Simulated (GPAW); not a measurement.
# H2 in line between two Cu chains: current against bias, fitted and tested on a withheld row

System: H2 in line between two Cu chains, 10 Cu and 2 H in the cell. Cell as run: a = 9.000, b = 9.000, c = 24.316 Å, angles 90.0, 90.0, 90.0°, 12 atoms. From the study “Ballistic transport through H2 in line between two Cu chains, cheap and dear”.

Method: GPAW LCAO, PAW setups; Landauer transmission from Green's functions with principal layers (ASE), zero bias; GPAW LCAO, PAW setups; Landauer transmission from Green's functions with principal layers (ASE), zero bias (GPAW 26.7.0). Settings shared by all rows: DZP basis, PBE, grid spacing 0.2 Å, smearing width 0.1 eV, energies (-2, 2, 0.05) eV, broadening 0.0001 eV, 1×1×3 SCF mesh, 16 k-points along the leads, period 6.9 Å, temperature 500 K. The geometry was built from estimated bond lengths and not relaxed, so the numbers describe this model structure. The currents use the zero-bias T(E) throughout, which holds only while the bias is small against the distance to the nearest feature.

Current through one cell, from the zero-bias transmission. not self-consistent under bias; the bias window is split evenly.

The table, with one value held back:

```csv
bias (V),current (μA)
0.1,5.8
0.2,11.6
0.5,?
1,63.0
1.5,95.8
2,126.0
```

What current should the row at bias = 0.5 V hold? Fit a suitable law to the other rows.

**Law.** With a transmission fixed at zero bias and a window split evenly, the current is odd in the bias: the first term is the conductance and the next ones follow the change of the transmission across the window. In symbols, I = c1 V + c3 V³ + c5 V⁵, with current in μA.

**Fit.** Least squares on 5 rows gives c1 = 60.497, c3 = 2.7251 and c5 = -0.52566.

```csv
bias (V),computed,fit,computed − fit
0.1,5.8,6.05,-0.25
0.2,11.6,12.12,-0.52
1,63.0,62.70,0.30
1.5,95.8,95.95,-0.15
2,126.0,125.97,0.03
```

In this fit the linear term is a conductance of 0.781 G₀ (G₀ = 77.48 μS).

**Prediction.** At bias = 0.5 V the law predicts 30.57 μA. The computed value is 29.8 μA, 0.77 below the prediction (2.5 % of it). The row lies between fitted rows, so this is an interpolation. The miss is 2.6 times the rms residual of the fit, 0.30.

Cost of the run (GPAW, transmission, PBE, LCAO, Cu5H, 12 atoms, k-mesh 1×1×3, basis dzp, transverse mesh 1×1): 26 s of wall time on 1 thread of Arm Neoverse V2, shared host.

[Logs are printed without paths, hosts, clocks, repeated set-up lines and the standing remarks that a program may print on its own settings, such as how far it seeks lower states.]

[Hosts, paths, dates, database ids (printed as entryN), source tags and the programs' standing remarks are cut or masked in the printed files.]
